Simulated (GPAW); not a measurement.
## CdS (honeycomb monolayer): changed settings of a GW run in GPAW

Aim: change inputs of a GW run on CdS (honeycomb monolayer) and see what moves.

Calculated with GPAW 26.7.0; LDA and many-body steps on it, plane waves.

## 1. Set-up

The cell holds 2 atoms: 1 Cd and 1 S. Cell: a = 4.136 Å, b = 4.136 Å, c = 11.400 Å, α = 90.0°, β = 90.0°, γ = 120.0°. Vacuum lies along c.

Structure file:

```cif
data_structure
_symmetry_space_group_name_H-M 'P 1'
_symmetry_Int_Tables_number 1
_cell_length_a 4.1358
_cell_length_b 4.1358
_cell_length_c 11.4000
_cell_angle_alpha 90.000
_cell_angle_beta 90.000
_cell_angle_gamma 120.000
_cell_volume 168.87
loop_
_atom_site_label
_atom_site_type_symbol
_atom_site_fract_x
_atom_site_fract_y
_atom_site_fract_z
_atom_site_occupancy
Cd1 Cd 0.33333 0.66667 0.49834 1
S2 S 0.66667 0.33333 0.50164 1
```

The structure was relaxed with LDA. The runs that relaxed it are not among those shown.

## 2. Base

This step: GPAW 26.7.0; G0W0 on LDA, plane waves, PAW.

G0W0 replaces the xc potential by the self-energy, built once from these orbitals. Only a window of levels is corrected, while the sums run over the empty bands that the input names.

run.py

```python
import json
import numpy as np
from gpaw.mpi import world
from gpaw.response.g0w0 import G0W0

gw = G0W0('full.gpw',
    filename='gw',
    kpts=[0],
    bands=(7, 11),
    ecut=40,
    nbands=97,
    truncation='2D',
    integrate_gamma='sphere',
    q0_correction=True,
    frequencies={'type': 'nonlinear', 'domega0': 0.15, 'omega2': 15.0},
    eta=0.1,
    nblocksmax=True)
gw.calculate()
res = {mode: {k: v for k, v in r.items() if k != 'sigma_eskwn'}
       for mode, r in gw.all_results.items()}

if world.rank == 0:
    with open('result.json', 'w') as f:
        json.dump(res, f, default=lambda x: x.tolist())
```

Run with:

```console
$ mpirun -n 8 gpaw python run.py
```

Numbers of over 12 decimals in the logs are rounded to 6 here.

The log of the run:

```text
Using integrator: PointIntegrator
NonLinearFrequencyDescriptor(from 0.000 to 53.527 eV, 145 points)
Nonperiodic BCs:  [False False  True]
Using integrator: PointIntegrator
NonLinearFrequencyDescriptor(from 0.000 to 53.527 eV, 145 points)
Nonperiodic BCs:  [False False  True]
Applying analytical 2D correction to W:
    Evaluating Gamma point contribution to W on a 17x17x1 grid
  ___  _ _ _
 |   || | | |
 | | || | | |
 |__ ||_____|
 |___|

BZ k-points: Symmetries present (total): 6

  [... matrices ...]
36 k-points: 6 x 6 x 1 Monkhorst-Pack grid + [1/12,1/12,0.000000]
7 k-points in the irreducible part of the Brillouin zone
       k-points in crystal coordinates                weights
   0:     0.00000000    0.00000000    0.00000000          1/36
   1:     0.16666667    0.00000000    0.00000000          6/36
   2:     0.33333333   -0.16666667    0.00000000          6/36
   3:     0.33333333    0.00000000    0.00000000          6/36
   4:     0.33333333    0.33333333    0.00000000          2/36
   5:     0.50000000    0.33333333    0.00000000         12/36
   6:     0.50000000    0.50000000    0.00000000          3/36

Distributing spins, k-points and bands (1 x 1 x 4) over 1 process
Number of blocks: 8

Quasi particle states:
k-points (IBZ indices): [0]
Band range: (7, 11)
  [... matrices ...]
Computational parameters:
Plane wave cut-off: 40 eV
Number of bands: 97
Coulomb cutoff: 2D
Broadening: 0.1 eV

fxc modes: GW
Kernel: RPA
Using full-frequency real axis integration
Summing all q:

Calculating screened Coulomb potential
2D Coulomb truncation
NonLinearFrequencyDescriptor(from 0.000 to 53.527 eV, 145 points)
Removing empty qpoint cache files...

Calculating chi0 body with:
    Ground state adapter containing:
    Number of spins: 1
    Number of kpoints: 36
    Number of irreducible kpoints: 7
    Number of completely occupied states: 9
    Number of partially occupied states: 9
    Occupied states memory: 3.391479 M / cpu

    Linear response parametrization:
    q_c: [1.3877787807814457e-17, 1.3877787807814457e-17, 0.0]
    Number of frequency points: 145
    Planewave cutoff: 40.0
    Number of bands: 97
    Number of planewaves: 95
    Broadening (eta): 0.1
    comm.size: 8
    kncomm.size: 1
    blockcomm.size: 8

    Memory estimate of potentially large arrays:
        chi0_wGG: 2.496004 M / cpu
Integrating chi0 body.

Symmetries of q_c:
    Direct symmetries (Uq -> q): 6
    Indirect symmetries (TUq -> q): 6
In total 12 allowed symmetries.

  [... matrices ...]
7 groups of equivalent kpoints. 80.555556% reduction.

Integral kind: spectral function
Integrating chi0 head and wings.

Symmetries of q_c:
    Direct symmetries (Uq -> q): 6
    Indirect symmetries (TUq -> q): 6
In total 12 allowed symmetries.

  [... matrices ...]
7 groups of equivalent kpoints. 80.555556% reduction.

Integral kind: spectral function wings

Calculating chi0 body with:
    Ground state adapter containing:
    Number of spins: 1
    Number of kpoints: 36
    Number of irreducible kpoints: 7
    Number of completely occupied states: 9
    Number of partially occupied states: 9
[... the further q-points ...]

Results:
f:      Occupation numbers
eps:     KS-eigenvalues [eV]
vxc:     KS vxc [eV]
exx:     Exact exchange [eV]
sigma:   Self-energies [eV]
dsigma:  Self-energy derivatives
Z:       Renormalization factors
qp:      QP-energies [eV]

k-point 0 (0): (0.000, 0.000, 0.000)                GW
band       f     eps     vxc     exx   sigma  dsigma       Z      qp
                                                                   GW
   7   1.000  -3.239 -18.973 -21.512   1.821  -0.325   0.755  -3.781
   8   1.000  -3.239 -18.973 -21.512   1.821  -0.325   0.755  -3.781
   9   0.000  -1.657 -12.814  -8.533  -2.355  -0.285   0.778  -0.159
  10   0.000   2.020  -4.514  -2.208  -1.596  -0.215   0.823   2.604
```

The job ended after 19 s (8 MPI ranks of Arm Neoverse V1, shared host; peak memory 2.4 GiB; 2.6 min of CPU time).

Numbers from this step:

| Quantity | Value |
| --- | --- |
| G0W0 gap on the points computed | 3.623 eV |
| least direct G0W0 gap on the computed points | 3.623 eV |
| Z at the valence top | 0.7547 |
| Z at the conduction bottom | 0.7781 |
| starting gap on the mesh | 1.582 eV |
| k of the valence top | 0, 0, 0 |
| k of the conduction bottom | 0, 0, 0 |

The gap on the mesh goes from 1.58 eV to 3.62 eV, a correction of +2.04 eV.

## 3. Low response cutoff

Edit run.py of step 2 so:

```diff
@@ -9,3 +9,3 @@
     bands=(7, 11),
-    ecut=40,
+    ecut=30,
     nbands=97,
```

Run with:

```console
$ mpirun -n 8 gpaw python run.py
```

The log of the run:

```text
Using integrator: PointIntegrator
NonLinearFrequencyDescriptor(from 0.000 to 53.527 eV, 145 points)
Nonperiodic BCs:  [False False  True]
Using integrator: PointIntegrator
NonLinearFrequencyDescriptor(from 0.000 to 53.527 eV, 145 points)
Nonperiodic BCs:  [False False  True]
Applying analytical 2D correction to W:
    Evaluating Gamma point contribution to W on a 17x17x1 grid
  ___  _ _ _
 |   || | | |
 | | || | | |
 |__ ||_____|
 |___|

BZ k-points: Symmetries present (total): 6

  [... matrices ...]
36 k-points: 6 x 6 x 1 Monkhorst-Pack grid + [1/12,1/12,0.000000]
7 k-points in the irreducible part of the Brillouin zone
       k-points in crystal coordinates                weights
   0:     0.00000000    0.00000000    0.00000000          1/36
   1:     0.16666667    0.00000000    0.00000000          6/36
   2:     0.33333333   -0.16666667    0.00000000          6/36
   3:     0.33333333    0.00000000    0.00000000          6/36
   4:     0.33333333    0.33333333    0.00000000          2/36
   5:     0.50000000    0.33333333    0.00000000         12/36
   6:     0.50000000    0.50000000    0.00000000          3/36

Distributing spins, k-points and bands (1 x 1 x 4) over 1 process
Number of blocks: 8

Quasi particle states:
k-points (IBZ indices): [0]
Band range: (7, 11)
  [... matrices ...]
Computational parameters:
Plane wave cut-off: 30 eV
Number of bands: 97
Coulomb cutoff: 2D
Broadening: 0.1 eV

fxc modes: GW
Kernel: RPA
Using full-frequency real axis integration
Summing all q:

Calculating screened Coulomb potential
2D Coulomb truncation
NonLinearFrequencyDescriptor(from 0.000 to 53.527 eV, 145 points)
Removing empty qpoint cache files...

Calculating chi0 body with:
    Ground state adapter containing:
    Number of spins: 1
    Number of kpoints: 36
    Number of irreducible kpoints: 7
    Number of completely occupied states: 9
    Number of partially occupied states: 9
    Occupied states memory: 3.391479 M / cpu

    Linear response parametrization:
    q_c: [1.3877787807814457e-17, 1.3877787807814457e-17, 0.0]
    Number of frequency points: 145
    Planewave cutoff: 30.0
    Number of bands: 97
    Number of planewaves: 53
    Broadening (eta): 0.1
    comm.size: 8
    kncomm.size: 1
    blockcomm.size: 8

    Memory estimate of potentially large arrays:
        chi0_wGG: 0.776873 M / cpu
Integrating chi0 body.

Symmetries of q_c:
    Direct symmetries (Uq -> q): 6
    Indirect symmetries (TUq -> q): 6
In total 12 allowed symmetries.

  [... matrices ...]
7 groups of equivalent kpoints. 80.555556% reduction.

Integral kind: spectral function
Integrating chi0 head and wings.

Symmetries of q_c:
    Direct symmetries (Uq -> q): 6
    Indirect symmetries (TUq -> q): 6
In total 12 allowed symmetries.

  [... matrices ...]
7 groups of equivalent kpoints. 80.555556% reduction.

Integral kind: spectral function wings

Calculating chi0 body with:
    Ground state adapter containing:
    Number of spins: 1
    Number of kpoints: 36
    Number of irreducible kpoints: 7
    Number of completely occupied states: 9
    Number of partially occupied states: 9
[... the further q-points ...]

Results:
f:      Occupation numbers
eps:     KS-eigenvalues [eV]
vxc:     KS vxc [eV]
exx:     Exact exchange [eV]
sigma:   Self-energies [eV]
dsigma:  Self-energy derivatives
Z:       Renormalization factors
qp:      QP-energies [eV]

k-point 0 (0): (0.000, 0.000, 0.000)                GW
band       f     eps     vxc     exx   sigma  dsigma       Z      qp
                                                                   GW
   7   1.000  -3.239 -18.973 -21.512   1.855  -0.317   0.759  -3.758
   8   1.000  -3.239 -18.973 -21.512   1.855  -0.317   0.759  -3.758
   9   0.000  -1.657 -12.814  -8.533  -2.374  -0.283   0.779  -0.171
  10   0.000   2.020  -4.514  -2.208  -1.602  -0.213   0.825   2.601
```

The job ended after 18 s (8 MPI ranks; peak memory 2.3 GiB).

This step gave:

| Quantity | Value |
| --- | --- |
| G0W0 gap on the points computed | 3.587 eV |
| least direct G0W0 gap on the computed points | 3.587 eV |
| Z at the valence top | 0.7593 |
| Z at the conduction bottom | 0.7794 |
| starting gap on the mesh | 1.582 eV |
| k of the valence top | 0, 0, 0 |
| k of the conduction bottom | 0, 0, 0 |

## 4. Wider window of levels

Edit run.py of step 3 so:

```diff
@@ -8,4 +8,4 @@
     kpts=[0],
-    bands=(7, 11),
-    ecut=30,
+    bands=(3, 13),
+    ecut=40,
     nbands=97,
```

Run with:

```console
$ mpirun -n 8 gpaw python run.py
```

The log of the run:

```text
Using integrator: PointIntegrator
NonLinearFrequencyDescriptor(from 0.000 to 53.527 eV, 145 points)
Nonperiodic BCs:  [False False  True]
Using integrator: PointIntegrator
NonLinearFrequencyDescriptor(from 0.000 to 53.527 eV, 145 points)
Nonperiodic BCs:  [False False  True]
Applying analytical 2D correction to W:
    Evaluating Gamma point contribution to W on a 17x17x1 grid
  ___  _ _ _
 |   || | | |
 | | || | | |
 |__ ||_____|
 |___|

BZ k-points: Symmetries present (total): 6

  [... matrices ...]
36 k-points: 6 x 6 x 1 Monkhorst-Pack grid + [1/12,1/12,0.000000]
[...]
sigma:   Self-energies [eV]
dsigma:  Self-energy derivatives
Z:       Renormalization factors
qp:      QP-energies [eV]

k-point 0 (0): (0.000, 0.000, 0.000)                GW
band       f     eps     vxc     exx   sigma  dsigma       Z      qp
                                                                   GW
   3   1.000 -10.519 -30.838 -38.460   5.114  -0.409   0.710 -12.298
   4   1.000 -10.519 -30.838 -38.460   5.114  -0.409   0.710 -12.298
   5   1.000 -10.244 -30.019 -37.409   4.994  -0.423   0.703 -11.928
[...]
11   0.000   2.118  -5.127  -2.583  -1.721  -0.234   0.810   2.784
  12   0.000   3.551 -12.416  -7.150  -2.998  -0.351   0.740   5.230
```

Elapsed: 21 s, on 8 MPI ranks; peak memory 2.4 GiB.

Numbers from this step:

```
G0W0 gap on the points computed              : 3.623 eV
least direct G0W0 gap on the computed points : 3.623 eV
starting gap on the mesh                     : 1.582 eV
k of the valence top                         : 0, 0, 0
k of the conduction bottom                   : 0, 0, 0
```

Against G0W0 in GPAW (6×6×1 mesh, 97 bands, screening to 40 eV, full frequency, Hilbert transform), the gap moves by +0.000 eV.

## 5. Treatment of q = 0

Edit run.py of step 4 so:

```diff
@@ -8,3 +8,3 @@
     kpts=[0],
-    bands=(3, 13),
+    bands=(7, 11),
     ecut=40,
@@ -13,3 +13,3 @@
     integrate_gamma='sphere',
-    q0_correction=True,
+    q0_correction=False,
     frequencies={'type': 'nonlinear', 'domega0': 0.15, 'omega2': 15.0},
```

Run with:

```console
$ mpirun -n 8 gpaw python run.py
```

The log of the run:

```text
Using integrator: PointIntegrator
NonLinearFrequencyDescriptor(from 0.000 to 53.527 eV, 145 points)
Nonperiodic BCs:  [False False  True]
Using integrator: PointIntegrator
NonLinearFrequencyDescriptor(from 0.000 to 53.527 eV, 145 points)
Nonperiodic BCs:  [False False  True]
  ___  _ _ _
 |   || | | |
 | | || | | |
 |__ ||_____|
 |___|

BZ k-points: Symmetries present (total): 6

  [... matrices ...]
36 k-points: 6 x 6 x 1 Monkhorst-Pack grid + [1/12,1/12,0.000000]
7 k-points in the irreducible part of the Brillouin zone
[...]
Results:
f:      Occupation numbers
eps:     KS-eigenvalues [eV]
vxc:     KS vxc [eV]
exx:     Exact exchange [eV]
sigma:   Self-energies [eV]
dsigma:  Self-energy derivatives
Z:       Renormalization factors
qp:      QP-energies [eV]

k-point 0 (0): (0.000, 0.000, 0.000)                GW
band       f     eps     vxc     exx   sigma  dsigma       Z      qp
                                                                   GW
   7   1.000  -3.239 -18.973 -21.512   1.426  -0.236   0.809  -4.139
   8   1.000  -3.239 -18.973 -21.512   1.426  -0.236   0.809  -4.139
   9   0.000  -1.657 -12.814  -8.533  -1.961  -0.187   0.843   0.298
  10   0.000   2.020  -4.514  -2.208  -1.202  -0.116   0.896   3.009
```

Wall time 19 s (8 MPI ranks); peak memory 2.4 GiB; 2.5 min of CPU time.

This step gave:

```yaml
g0w0_gap_on_the_points_computed: 4.437 eV
least_direct_g0w0_gap_on_the_computed_points: 4.437 eV
starting_gap_on_the_mesh: 1.582 eV
k_of_the_valence_top: 0, 0, 0
k_of_the_conduction_bottom: 0, 0, 0
```

Against G0W0 in GPAW (6×6×1 mesh, 97 bands, screening to 40 eV, full frequency, Hilbert transform), the gap moves by +0.815 eV.

## 6. Fewer bands

Edit run.py of step 5 so:

```diff
@@ -10,6 +10,6 @@
     ecut=40,
-    nbands=97,
+    nbands=13,
     truncation='2D',
     integrate_gamma='sphere',
-    q0_correction=False,
+    q0_correction=True,
     frequencies={'type': 'nonlinear', 'domega0': 0.15, 'omega2': 15.0},
```

Run with:

```console
$ mpirun -n 8 gpaw python run.py
```

The log of the run:

```text
Using integrator: PointIntegrator
NonLinearFrequencyDescriptor(from 0.000 to 20.038 eV, 87 points)
Nonperiodic BCs:  [False False  True]
Using integrator: PointIntegrator
NonLinearFrequencyDescriptor(from 0.000 to 20.038 eV, 87 points)
Nonperiodic BCs:  [False False  True]
Applying analytical 2D correction to W:
    Evaluating Gamma point contribution to W on a 17x17x1 grid
  ___  _ _ _
 |   || | | |
 | | || | | |
 |__ ||_____|
 |___|

BZ k-points: Symmetries present (total): 6

  [... matrices ...]
36 k-points: 6 x 6 x 1 Monkhorst-Pack grid + [1/12,1/12,0.000000]
7 k-points in the irreducible part of the Brillouin zone
       k-points in crystal coordinates                weights
   0:     0.00000000    0.00000000    0.00000000          1/36
   1:     0.16666667    0.00000000    0.00000000          6/36
   2:     0.33333333   -0.16666667    0.00000000          6/36
   3:     0.33333333    0.00000000    0.00000000          6/36
   4:     0.33333333    0.33333333    0.00000000          2/36
   5:     0.50000000    0.33333333    0.00000000         12/36
   6:     0.50000000    0.50000000    0.00000000          3/36

Distributing spins, k-points and bands (1 x 1 x 4) over 1 process
Number of blocks: 8

Quasi particle states:
k-points (IBZ indices): [0]
Band range: (7, 11)
  [... matrices ...]
Computational parameters:
Plane wave cut-off: 40 eV
Number of bands: 13
Coulomb cutoff: 2D
Broadening: 0.1 eV

fxc modes: GW
Kernel: RPA
Using full-frequency real axis integration
Summing all q:

Calculating screened Coulomb potential
2D Coulomb truncation
NonLinearFrequencyDescriptor(from 0.000 to 20.038 eV, 87 points)
Removing empty qpoint cache files...

Calculating chi0 body with:
    Ground state adapter containing:
    Number of spins: 1
    Number of kpoints: 36
    Number of irreducible kpoints: 7
    Number of completely occupied states: 9
    Number of partially occupied states: 9
    Occupied states memory: 3.391479 M / cpu

    Linear response parametrization:
    q_c: [1.3877787807814457e-17, 1.3877787807814457e-17, 0.0]
    Number of frequency points: 87
    Planewave cutoff: 40.0
    Number of bands: 13
    Number of planewaves: 95
    Broadening (eta): 0.1
    comm.size: 8
    kncomm.size: 1
    blockcomm.size: 8

    Memory estimate of potentially large arrays:
        chi0_wGG: 1.497602 M / cpu
Integrating chi0 body.

Symmetries of q_c:
    Direct symmetries (Uq -> q): 6
    Indirect symmetries (TUq -> q): 6
In total 12 allowed symmetries.

  [... matrices ...]
7 groups of equivalent kpoints. 80.555556% reduction.

Integral kind: spectral function
Integrating chi0 head and wings.

Symmetries of q_c:
    Direct symmetries (Uq -> q): 6
    Indirect symmetries (TUq -> q): 6
In total 12 allowed symmetries.

  [... matrices ...]
7 groups of equivalent kpoints. 80.555556% reduction.

Integral kind: spectral function wings

Calculating chi0 body with:
    Ground state adapter containing:
    Number of spins: 1
    Number of kpoints: 36
    Number of irreducible kpoints: 7
    Number of completely occupied states: 9
    Number of partially occupied states: 9
[... the further q-points ...]

Results:
f:      Occupation numbers
eps:     KS-eigenvalues [eV]
vxc:     KS vxc [eV]
exx:     Exact exchange [eV]
sigma:   Self-energies [eV]
dsigma:  Self-energy derivatives
Z:       Renormalization factors
qp:      QP-energies [eV]

k-point 0 (0): (0.000, 0.000, 0.000)                GW
band       f     eps     vxc     exx   sigma  dsigma       Z      qp
                                                                   GW
   7   1.000  -3.239 -18.973 -21.512   2.310  -0.315   0.761  -3.413
   8   1.000  -3.239 -18.973 -21.512   2.310  -0.315   0.761  -3.414
   9   0.000  -1.657 -12.814  -8.533  -1.153  -0.259   0.794   0.827
  10   0.000   2.020  -4.514  -2.208  -0.944  -0.205   0.830   3.151
```

Wall time 9.3 s (8 MPI ranks); peak memory 2.2 GiB; 73 s of CPU time.

Numbers from this step:

* G0W0 gap on the points computed: 4.240 eV
* least direct G0W0 gap on the computed points: 4.240 eV
* Z at the valence top: 0.7605
* Z at the conduction bottom: 0.7940
* starting gap on the mesh: 1.582 eV
* k of the valence top: 0, 0, 0
* k of the conduction bottom: 0, 0, 0

[end of part 1 of 2]

[Paths, hosts, dates, memory and timing lines, banners, echoed tables and standing remarks are left out of the program output.]

[Logs are printed without paths, hosts, clocks, repeated set-up lines and the standing remarks that a program may print on its own settings, such as how far it seeks lower states.]

[Runs of the session that timed out or met a known fault of the program may be left out.]

[Hosts, paths, dates, database ids (printed as entryN), source tags and the programs' standing remarks are cut or masked in the printed files.]
